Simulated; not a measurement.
**GeSO (1T monolayer (Janus)): band gap by G0W0 on LDA**

Wanted: the gap of GeSO (1T monolayer (Janus)) with a many-body correction, and the time that it takes.

Program: an electronic-structure code. Level of theory: LDA, then G0W0 on it, plane waves, PAW. Results are calculated unless marked as measured.

**1. The starting structure**

The cell holds 3 atoms: 1 Ge, 1 O and 1 S. Cell: a = 2.986 Å, b = 2.986 Å, c = 32.100 Å, α = 90.0°, β = 90.0°, γ = 120.0°. Vacuum lies along c.

Structure file:

```cif
data_structure
_symmetry_space_group_name_H-M 'P 1'
_symmetry_Int_Tables_number 1
_cell_length_a 2.9856
_cell_length_b 2.9856
_cell_length_c 32.1000
_cell_angle_alpha 90.000
_cell_angle_beta 90.000
_cell_angle_gamma 120.000
_cell_volume 247.80
loop_
_atom_site_label
_atom_site_type_symbol
_atom_site_fract_x
_atom_site_fract_y
_atom_site_fract_z
_atom_site_occupancy
Ge1 Ge 0.00000 0.00000 0.50000 1
O2 O 0.33333 0.66667 0.53779 1
S3 S 0.66667 0.33333 0.46221 1
```

The start is a generated structure, not a measured one. The Coulomb interaction is cut off across the vacuum.

The logs state that the PAW files were generated under PBE.

**2. Relaxing the structure**

The structure is relaxed first.

This step: DFT, LDA, plane waves, PAW; PAW set soft_1.

File input.yaml:

```yaml
crystal:
  lattice:
    - [2.985621, 0.0, 0.0]
    - [-1.4928105, 2.5856236321, 0.0]
    - [0.0, 0.0, 32.1]
  atoms:
    - { symbol: Ge, position: [0.0, 0.0, 0.5] }
    - { symbol: O, position: [0.3333333333, 0.6666666667, 0.5377935] }
    - { symbol: S, position: [0.6666666667, 0.3333333333, 0.4622065] }
  periodic: [true, true, false]
kpoints:
  mp_grid: { grid: [9, 9, 1] }
hamiltonian:
  xc: lda
  pseudopotentials: { kind: paw, paw: { folder: soft_1 }, xc_functional: pbe }
scf:
  occupations: { method: fermi_dirac, width: 0.02 }
relax:
  f_tol: 0.01
  max_steps: 100
  cell: {}
```

On the command line:

```
> dft run input.yaml --threads 4 --pin off --max-ram 17510MiB --backend cpu --events-out ev --progress --plain --runs-dir out
```

Numbers of over 12 decimals in the logs are rounded to 6 here.

What it wrote:

```text
Engine: dft, aarch64-unknown-linux-gnu
Pseudopotentials: kind: paw
Pseudopotential: Ge, paw, valence charge 14, recommended cutoff 420 eV (normal), soft_1/Ge.paw
Pseudopotential: O, paw, valence charge 6, recommended cutoff 420 eV (normal), soft_1/O.paw
Pseudopotential: S, paw, valence charge 6, recommended cutoff 420 eV (normal), soft_1/S.paw
Functional definition: SPW92
  exchange = slater_x
  correlation = pw_c
Crystal: 3 atoms, lattice volume = 247.802 Å³
Basis set: ecut = 420 eV, 4727 PW (Γ)
Bands: 17, of which v1, the nominal top of the filled ones, is band 13 counted from 1 (12 counted from 0)
Symmetry: 6 space group operations
Space group: P3m1 (ITA 156), of the structure as read, at distance tolerance 6.3e-5 Å
k-points: 12 of 81 (time reversal used)
Non-local potential: Ge, projectors of the file, l = 0: 2, l = 1: 2, l = 2: 3, l = 3: 1
Non-local potential: O, projectors of the file, l = 0: 2, l = 1: 2, l = 2: 1
Non-local potential: S, projectors of the file, l = 0: 2, l = 1: 2, l = 2: 1
PAW form: soft (Blöchl's): semilocal exchange-correlation on the pseudo side does not see the compensation charge
PAW frozen core: Ge, regenerated for the run's functional, and the local potential with it (the file was generated under x = pbe(κ = 0.804, μ = 0.219515), c = pbe(β = 0.066725))
PAW frozen core: O, regenerated for the run's functional, and the local potential with it (the file was generated under x = pbe(κ = 0.804, μ = 0.219515), c = pbe(β = 0.066725))
PAW frozen core: S, regenerated for the run's functional, and the local potential with it (the file was generated under x = pbe(κ = 0.804, μ = 0.219515), c = pbe(β = 0.066725))
PAW one-centre angular grid: Ge, 590 points (default); XC on 64 Gauss nodes
PAW one-centre angular grid: O, 110 points (default); XC on 64 Gauss nodes
PAW one-centre angular grid: S, 110 points (default); XC on 64 Gauss nodes
Initial density: superposition of atomic densities (neutral atoms: chi_scale 0, normalization atom)
Initial wavefunctions: pseudopotential atomic-orbital guess
Functional: x = slater, c = lda
SCF iter   1: F=—  HF=-5640.155576 eV  |F-HF|=—  |Δ(HF+E_count)|=         —  Δρ=4.63e-2  dr2=8.84e0  ethr=3.10e-3  ⟨swp⟩=16.9  Hψ=2207  notcnv=0
preconditioner: auto → Resta (q_TF=auto, 1.874 Å⁻¹)  ε∞=1.4  [insulator: Δε(μ)=1.949 eV  Ē_g=19.515 eV  σ=0.020 eV  W_gap=1.00  n_scr=18 (ndim 8)  ℏωp=12.0 eV  f_vac=0.808  D(μ)=0.00/eV (n_scr^D=0)  ε∞_Penn≈1.4  vacuum switching on, ρ_ref=2.8e-2 e/Å³]
SCF iter   2: F=—  HF=-5643.798081 eV  |F-HF|=—  |Δ(HF+E_count)|=    3.64e0  Δρ=1.02e-1  dr2=9.56e1  ethr=3.10e-3  ⟨swp⟩=8.1  Hψ=872  notcnv=0  recentre
preconditioner: auto → LDOS  [insulator: Δε(μ)=0.204 eV  Ē_g=17.794 eV  σ=0.020 eV  W_gap=0.58  n_scr=18 (ndim 8)  ℏωp=12.0 eV  f_vac=0.814  D(μ)=4.08/eV (n_scr^D=16)  ε∞_Penn≈1.5  β→1.0]
SCF iter   3: F=—  HF=-5639.215316 eV  |F-HF|=—  |Δ(HF+E_count)|=    4.58e0  Δρ=2.98e-2  dr2=3.76e0  ethr=3.10e-3  ⟨swp⟩=6.4  Hψ=849  notcnv=0
SCF iter   4: F=—  HF=-5638.654166 eV  |F-HF|=—  |Δ(HF+E_count)|=   5.61e-1  Δρ=8.86e-3  dr2=6.14e-1  ethr=3.10e-3  ⟨swp⟩=3.5  Hψ=491  notcnv=0
SCF iter   5: F=—  HF=-5638.565114 eV  |F-HF|=—  |Δ(HF+E_count)|=   8.91e-2  Δρ=2.38e-3  dr2=5.87e-2  ethr=2.36e-3  ⟨swp⟩=4.5  Hψ=495  notcnv=0
SCF iter   6: F=—  HF=-5638.559128 eV  |F-HF|=—  |Δ(HF+E_count)|=   5.99e-3  Δρ=1.03e-3  dr2=1.31e-2  ethr=2.26e-4  ⟨swp⟩=3.8  Hψ=439  notcnv=0
SCF iter   7: F=—  HF=-5638.558510 eV  |F-HF|=—  |Δ(HF+E_count)|=   6.18e-4  Δρ=3.60e-4  dr2=1.16e-3  ethr=5.05e-5  ⟨swp⟩=4.8  Hψ=412  notcnv=0
SCF iter   8: F=—  HF=-5638.558533 eV  |F-HF|=—  |Δ(HF+E_count)|=   2.32e-5  Δρ=7.83e-5  dr2=1.08e-4  ethr=4.45e-6  ⟨swp⟩=4.2  Hψ=446  notcnv=0
SCF iter   9: F=—  HF=-5638.558527 eV  |F-HF|=—  |Δ(HF+E_count)|=   5.77e-6  Δρ=2.45e-5  dr2=6.71e-6  ethr=4.14e-7  ⟨swp⟩=3.3  Hψ=453  notcnv=0
SCF iter  10: F=—  HF=-5638.558570 eV  |F-HF|=—  |Δ(HF+E_count)|=   4.23e-5  Δρ=7.07e-6  dr2=3.34e-7  ethr=2.58e-8  ⟨swp⟩=2.8  Hψ=426  notcnv=0
SCF iter  11: F=-5638.558570 eV  HF=-5638.558570 eV  |F-HF|=8.20e-9  |Δ(HF+E_count)|=   1.14e-7  Δρ=1.77e-6  dr2=9.63e-9  ethr=3.85e-10  ⟨swp⟩=8.2  Hψ=1114  notcnv=0
SCF 1 converged in 11 iterations: F = -5638.558570 eV  dr2 = 9.63e-9
  greatest PAW one-centre occupation: 0.999 electrons in one spin orbital (limit 2), on the Ge atom at site 0 (counted from 0), in its partial waves of l = 2
relax step   1: F+E_penalty+E_count = -5638.55856964 eV  Δ(F+E_penalty+E_count) = +0.000e0 eV  max|allowed force component| = 8.588e0 eV/Å  Δτ_max = 0.0000 Å  P = +14.356 N/m  Ω = 247.802 Å³  fix = [c, alpha, beta]  reactions: c +0.000 N/m  (11 SCF iters, dr2 threshold 1.00e-7 eV, accepted)
[... from here on, the SCF cycles and remarks between the steps are left out ...]
relax step   2: F+E_penalty+E_count = -5639.77641214 eV  Δ(F+E_penalty+E_count) = -1.218e0 eV  max|allowed force component| = 1.295e0 eV/Å  Δτ_max = 0.1532 Å  P = +0.696 N/m  Ω = 272.549 Å³  energy of the carried Pulay correction = -9.061e-3 eV  fix = [c, alpha, beta]  reactions: c +0.000 N/m  (9 SCF iters, dr2 threshold 3.00e-7 eV, accepted)
relax step   3: F+E_penalty+E_count = -5639.82256897 eV  Δ(F+E_penalty+E_count) = -4.616e-2 eV  max|allowed force component| = 1.346e-1 eV/Å  Δτ_max = 0.0501 Å  P = +0.409 N/m  Ω = 269.213 Å³  energy of the carried Pulay correction = -7.890e-3 eV  fix = [c, alpha, beta]  reactions: c +0.000 N/m  (8 SCF iters, dr2 threshold 3.00e-7 eV, accepted)
relax step   4: F+E_penalty+E_count = -5639.82304558 eV  Δ(F+E_penalty+E_count) = -4.766e-4 eV  max|allowed force component| = 1.888e-2 eV/Å  Δτ_max = 0.0040 Å  P = +0.155 N/m  Ω = 270.096 Å³  energy of the carried Pulay correction = -8.202e-3 eV  fix = [c, alpha, beta]  reactions: c +0.000 N/m  (5 SCF iters, dr2 threshold 3.00e-7 eV, accepted)
relax step   5: F+E_penalty+E_count = -5639.82296550 eV  Δ(F+E_penalty+E_count) = +8.008e-5 eV  max|allowed force component| = 7.597e-4 eV/Å  Δτ_max = 0.0005 Å  P = +0.006 N/m  Ω = 270.526 Å³  energy of the carried Pulay correction = -8.353e-3 eV  fix = [c, alpha, beta]  reactions: c +0.000 N/m  (5 SCF iters, dr2 threshold 3.89e-8 eV, accepted)
relax step   6: F+E_penalty+E_count = -5639.83606792 eV  Δ(F+E_penalty+E_count) = -1.310e-2 eV  max|allowed force component| = 5.199e-3 eV/Å  Δτ_max = 0.0000 Å  P = +0.254 N/m  Ω = 270.526 Å³  fix = [c, alpha, beta]  reactions: c +0.000 N/m  stress off target by 2.54e-1 N/m on what of the cell is left free  SCF on the basis re-selected at this cell (its energy is not comparable with the rows above)  (8 SCF iters)
relax step   7: F+E_penalty+E_count = -5639.83600735 eV  Δ(F+E_penalty+E_count) = +6.057e-5 eV  max|allowed force component| = 4.884e-4 eV/Å  Δτ_max = 0.0017 Å  P = +0.024 N/m  Ω = 271.345 Å³  energy of the carried Pulay correction = -2.821e-4 eV  fix = [c, alpha, beta]  reactions: c +0.000 N/m  (5 SCF iters, dr2 threshold 1.05e-7 eV, accepted)
relax step   8: F+E_penalty+E_count = -5639.83633505 eV  Δ(F+E_penalty+E_count) = -3.277e-4 eV  max|allowed force component| = 4.179e-4 eV/Å  Δτ_max = 0.0000 Å  P = +0.026 N/m  Ω = 271.345 Å³  fix = [c, alpha, beta]  reactions: c +0.000 N/m  stress off target by 2.55e-2 N/m on what of the cell is left free  SCF on the basis re-selected at this cell (its energy is not comparable with the rows above)  (8 SCF iters)
basis re-selected at this cell: Δ(F+E_penalty+E_count) = -3.277e-4 eV, ΔP = +0.002 N/m vs the last step (what re-selecting the basis moved, of the pressure what is left beyond the Pulay correction that the steps carried, after the strain that the cell walked since its last selection, with what the two solves' SCF thresholds leave and, on support functions, any second-order correction that the steps lacked; it is no m [...]
SCF converged after 8 iterations
Free energy (F): -5639.836335 eV
Harris-Foulkes:  -5639.836335 eV  (|F-HF|=3.55e-11)
Internal energy: -5639.836335 eV  (E = F + TS)
E sigma→0 (E₀):  -5639.836335 eV
Entropy (-TS):   -0.000000 eV (-0.000 meV/atom)
Fermi energy:    -5.847096 eV
--- Per-component energies (eV) ---
  E_band       = -530.388256
  E_kinetic    = 368.487160
  E_local      = -52802.363828  (includes V_loc(G=0)·N_el)
  E_nonlocal   = 317.077145
  E_hartree    = 26092.968414
  E_xc         = -229.191071
  E_vxc        = -238.338845  (∫ρ·V_xc dr)
  E_paw        = -2669.542679  (= ΣΔE_a)
  E_vpaw       = -361.187435  (= ΣTr[D̂ρ^β])
  E_aug_tail   = 0.000782  (compensation charges beyond the density's cutoff)
  E_ewald      = 23280.569296
  E_core_change = 2.158446  (= ΣΔE_core)
  E_smearing   = -0.000000  (= −TS)
  E_closure    = -0.000000  (closes the sum)
  Σ components = -5639.836335   (vs F -5639.836335, Δ=0.00e0)
--- Forces (eV/Å), atoms counted from 1 ---
  atom   1  Ge     0.00000000     0.00000000     0.00048620
  atom   2  O      0.00000000     0.00000000     0.00070479
  atom   3  S      0.00000000    -0.00000000    -0.00003137
  max |Σ_I F_I| component: 1.16e-3 eV/Å
--- 2D stress c σ (N/m, compression-positive) ---
        0.025526      -0.000000       0.000000
       -0.000000       0.025526      -0.000000
        0.000000      -0.000000       0.000000
  P = ½ c Tr σ = 0.0255 N/m
--- Relaxed structure (6 steps of the walk, 6 accepted, 2 SCFs on fresh bases) ---
  F+E_penalty+E_count = -5639.83633505 eV   max|allowed force component| = 4.179e-4 eV/Å   (the final SCF, on the basis selected at the relaxed cell)
  cell:  # Å, volume = 271.3446 Å³
    - [3.124228, 0, 0]
    - [-1.562114, 2.705661, 0]
    - [0, 0, 32.1]
  atoms:
    - { symbol: Ge, position: [0, 0, 0.505359] }
    - { symbol: O, position: [0.333333, 0.666667, 0.533590] }
    - { symbol: S, position: [0.666667, 0.333333, 0.461050] }
```

Wall time 12 s (4 threads of Arm Neoverse V1, shared host); peak memory 0.47 GiB; 43 s of CPU time.

The steps of the relaxation:

```tsv
step	energy less that of the first step (eV)	largest force component (eV/Å)	volume (Å³)
1	0.0000	8.5876	247.80
2	-1.2178	1.2953	272.55
3	-1.2640	0.1346	269.21
4	-1.2645	0.0189	270.10
5	-1.2644	0.0008	270.53
6*	-1.2775	0.0052	270.53
7	-1.2774	0.0005	271.34
8*	-1.2778	0.0004	271.34
```

Relaxation steps marked * repeat the geometry before them on a plane-wave basis chosen anew for their cell, so energy and pressure can jump there.

Forces are held to the 6 operations that the run works with; a distortion that breaks them can't arise in this run.

```tsv
cell as run	before	after	change
a (Å)	2.986	3.124	+4.6 %
b (Å)	2.986	3.124	+4.6 %
```

The atoms that moved most (Å, along periodic axes as changes of fractional coordinates times the final cell, across vacuum about the mean position):

```tsv
atom	dx	dy	dz	length
Ge1	0.000	0.000	0.172	0.172
O2	0.000	0.000	-0.135	0.135
S3	0.000	0.000	-0.037	0.037
```

The relaxed structure:

```xyz
3
Lattice="3.1242 0.0000 0.0000 -1.5621 2.7057 0.0000 0.0000 0.0000 32.1000" Properties=species:S:1:pos:R:3
Ge    0.0000    0.0000   16.2220
O     0.0000    1.8038   17.1282
S     1.5621    0.9019   14.7997
```

**3. Bands along the symmetry lines**

Levels along a band path and on the mesh show where this functional puts the band edges.

The cell differs from the one that the last finished run ended in (c 32.100 → 27.900 Å).

File input.yaml:

```yaml
crystal:
  lattice:
    - [3.1242280959, 0.0, 0.0]
    - [-1.5621140479, 2.7056608982, 0.0]
    - [0.0, 0.0, 27.9]
  atoms:
    - { symbol: Ge, position: [0.0, 0.0, 0.5092491062] }
    - { symbol: O, position: [0.3333333333, 0.6666666667, 0.5417298871] }
    - { symbol: S, position: [0.6666666667, 0.3333333333, 0.4582701129] }
  periodic: [true, true, false]
kpoints:
  mp_grid: { grid: [9, 9, 1] }
  band_path:
    path:
      - [0, 0, 0]
      - [0.5, 0, 0]
      - [0.3333333333333, 0.3333333333333, 0]
      - [0, 0, 0]
    npoints: 10
hamiltonian:
  xc: lda
  pseudopotentials: { kind: paw, paw: { folder: soft_1 }, xc_functional: pbe }
scf:
  occupations: { method: fermi_dirac, width: 0.02 }
  n_extra_bands: 5
output:
  eigenvalues: true
  forces: true
  stress: true
  write_density: true
  write_potential: true
  elf: true
  volumetric_format: npy
```

What it wrote:

```text
[...]
Crystal: 3 atoms, lattice volume = 235.842 Å³
Basis set: ecut = 420 eV, 4569 PW (Γ)
Bands: 18, of which v1, the nominal top of the filled ones, is band 13 counted from 1 (12 counted from 0)
Symmetry: 6 space group operations
[...]
k-points: 12 of 81 (time reversal used)
[...]
SCF iter   1: F=—  HF=-5641.167676 eV  |F-HF|=—  |Δ(HF+E_count)|=         —  Δρ=4.60e-2  dr2=5.11e0  ethr=3.10e-3  ⟨swp⟩=15.8  Hψ=2223  notcnv=0
[...]
SCF iter  10: F=-5639.836212 eV  HF=-5639.836212 eV  |F-HF|=3.06e-8  |Δ(HF+E_count)|=   4.60e-7  Δρ=4.63e-6  dr2=3.55e-8  ethr=3.85e-10  ⟨swp⟩=26.3  Hψ=2715  notcnv=0
SCF 1 converged in 10 iterations: F = -5639.836212 eV  dr2 = 3.55e-8
[...]
NSCF: frozen V_eff on 31 k-points
WARN: The output density's exchange-correlation potential varies sharply where the density is thin. Do not read a vacuum level from v_tot or v_xc, or from such a field of the output density. On a cell that repeats whose density bears no net charge and no dipole along the vacuum's axis use v_es (v_loc + v_h of the components); under efield.dipole_correction with no amplitude use v_es + v_field, which holds any externa [...]
SCF converged after 10 iterations
Free energy (F): -5639.836212 eV
[...]
Internal energy: -5639.836212 eV  (E = F + TS)
E sigma→0 (E₀):  -5639.836212 eV
Entropy (-TS):   -0.000000 eV (-0.000 meV/atom)
Fermi energy:    -5.847239 eV
[...]
--- Forces (eV/Å), atoms counted from 1 ---
  atom   1  Ge     0.00000000     0.00000000     0.00005315
  atom   2  O     -0.00000000    -0.00000000    -0.00022175
  atom   3  S      0.00000000     0.00000000     0.00007343
  max |Σ_I F_I| component: 9.52e-5 eV/Å
--- 2D stress c σ (N/m, compression-positive) ---
        0.025282       0.000000       0.000000
        0.000000       0.025282       0.000000
        0.000000       0.000000       0.000000
  P = ½ c Tr σ = 0.0253 N/m
--- Band table (eV; the first three rows and the last of 12) ---
  k-point 0: bands = [... 9 lower, -9.7955, -8.5523, -6.0859, -6.0859, -5.6224, -1.0449 (-1.0453°), -0.7130, 0.0028, ... 1 higher]
  k-point 1: bands = [... 9 lower, -9.9732, -8.4146, -7.2624, -6.2831, -5.0075, -1.1474 (-1.1474°), -0.6330 (-0.6353°), 0.3030, ... 1 higher]
  k-point 2: bands = [... 9 lower, -10.3926, -9.1037, -8.2200, -6.6924, -4.1944, -1.9423, -0.0937 (-0.0943°), 0.9235, ... 1 higher]
  k-point 11: bands = [... 9 lower, -11.8598, -11.4340, -8.4844, -7.8347, -3.7753, -0.6154, 0.6896, 1.5596, ... 1 higher]
  ° read free of the cell's end (the report's vacuum.weakly_bound_levels)
```

Elapsed: 4 s, on 4 threads; peak memory 0.46 GiB; 15 s of CPU time.

Reading the cycles: dr2 is the Hartree energy of the density residual (eV), the measure of convergence; HF is the Harris–Foulkes estimate of the energy, which meets the free energy F at convergence.

Numbers from this step:

- filled bands: 13
- gap: 0.4636 eV
- valence top at: Γ
- conduction bottom at: Γ
- least direct gap: 0.4635 eV
- cell height: 27.9 Å
- thickness between outer atoms: 2.329 Å
- ionisation potential (top face): 6.488 eV
- electron affinity (top face): 6.025 eV

Over mesh and path the gap is 0.464 eV, direct, at k = Γ. The program's warnings for this run: xc potential rough in thin density.

Electronic bands along the path, in eV, zero at the top of the highest nominally filled band:

```tsv
point	band 10	band 11	band 12	band 13	band 14	band 15	band 16	band 17
Γ	-3.71	-2.47	0.00	0.00	0.46	5.04	5.37	6.09
halfway	-4.42	-3.35	-2.10	-0.71	1.91	4.12	6.09	7.16
M	-5.04	-3.59	-2.01	-1.21	0.71	4.83	6.21	7.09
halfway	-5.78	-4.03	-2.24	-1.83	1.73	6.19	6.29	7.23
K	-5.77	-5.35	-2.40	-1.75	2.31	5.47	6.78	7.65
halfway	-5.02	-3.16	-2.27	-1.46	2.28	4.84	6.15	7.23
Γ	-3.71	-2.47	0.00	0.00	0.46	5.04	5.37	6.09
```

The electronic bands as a text plot (rows in eV, shown from -8.0 to 6.1 only):

```
    5.8 |+    ++++    ++++      +++ ++++   +++++++    +++++     +
    5.2 |+++++                ++        +++       ++       ++++++
    4.6 |     ++      ++++++++                      +++++++
    4.0 |       ++++++
    3.4 |
    2.9 |
    2.3 |                            ++++++++++++++++++++
    1.7 |     ++++++++            +++                    ++
    1.1 |   ++        ++++     +++                         ++
    0.5 |+++              +++++                              ++++
   -0.1 |*******                                           ******
   -0.7 |       ******                                   **  ***
   -1.2 |   **        **********                    *****  **
   -1.8 |     **  **********************************     **
   -2.4 |*********                 ******************************
   -3.0 |                                           **
   -3.6 |*****    *****************               **         ****
   -4.2 |   ********               **          ***       *******
   -4.8 |     ****  **********       ***   ****     *******
   -5.4 |         **          *****     ***  *********
   -5.9 |           ****           **********     **
   -6.5 |*****          **      ******************           ****
   -7.1 |     ****        ******                      *******
   -7.7 |         **                                **
         Γ                   M           K                      Γ
```

ELF in the ca plane at fractional y = 0.000, with atoms of Ge within 0.2 Å of it. It is the smooth field of the valence electrons, not physical close to the nuclei.

Values, 5 rows by 16 columns, each cell a mean:
```
0.00 0.00 0.00 0.00 0.00 0.01 0.07 0.25 0.29 0.23 0.10 0.01 0.00 0.00 0.00 0.00
0.00 0.00 0.00 0.00 0.00 0.06 0.46 0.68 0.42 0.35 0.30 0.04 0.00 0.00 0.00 0.00
0.00 0.00 0.00 0.00 0.00 0.10 0.63 0.78 0.38 0.38 0.45 0.08 0.00 0.00 0.00 0.00
0.00 0.00 0.00 0.00 0.00 0.03 0.31 0.56 0.40 0.32 0.21 0.03 0.00 0.00 0.00 0.00
0.00 0.00 0.00 0.00 0.00 0.00 0.03 0.17 0.28 0.22 0.09 0.01 0.00 0.00 0.00 0.00
```
Columns run along c (16.0 Å, from fractional 0.20 to 0.77 of the cell), rows up along a (3.1 Å). Atoms in or near the plane, at fractional coordinates: Ge at (0.51, 0.00).

Electrostatic potential energy in the ca plane at fractional y = 0.000, with atoms of Ge within 0.2 Å of it. With pseudopotentials it is smooth inside the atoms' cores, unlike the true potential.

Ten even steps from '0' (-27 eV) to '9' (0 eV), each cell a mean:
```
99999999999999999998861000058999999999999999
99999999999999999998774000378999999999999999
99999999999999999987666655689999999999999999
99999999999999999986456777789999999999999999
99999999999999999986556777789999999999999999
99999999999999999988776312578999999999999999
99999999999999999998872000168999999999999999
99999999999999999999860010047999999999999999
```
Columns run along c (16.0 Å, from fractional 0.20 to 0.77 of the cell; values clipped at the 3rd and 97th percentile), rows up along a (3.1 Å). Atoms in or near the plane, at fractional coordinates: Ge at (0.51, 0.00).

[end of part 1 of 2]

[Paths, hosts, dates, memory and timing lines, banners, echoed tables and standing remarks are left out of the program output.]

[Logs are printed without paths, hosts, clocks, repeated set-up lines and the standing remarks that a program may print on its own settings, such as how far it seeks lower states.]

[Runs of the session that timed out or met a known fault of the program may be left out.]

[Cells called generated may have been cut or substituted from an entry of the Crystallography Open Database or the Materials Project.]

[Hosts, paths, dates, database ids (printed as entryN), source tags and the programs' standing remarks are cut or masked in the printed files.]
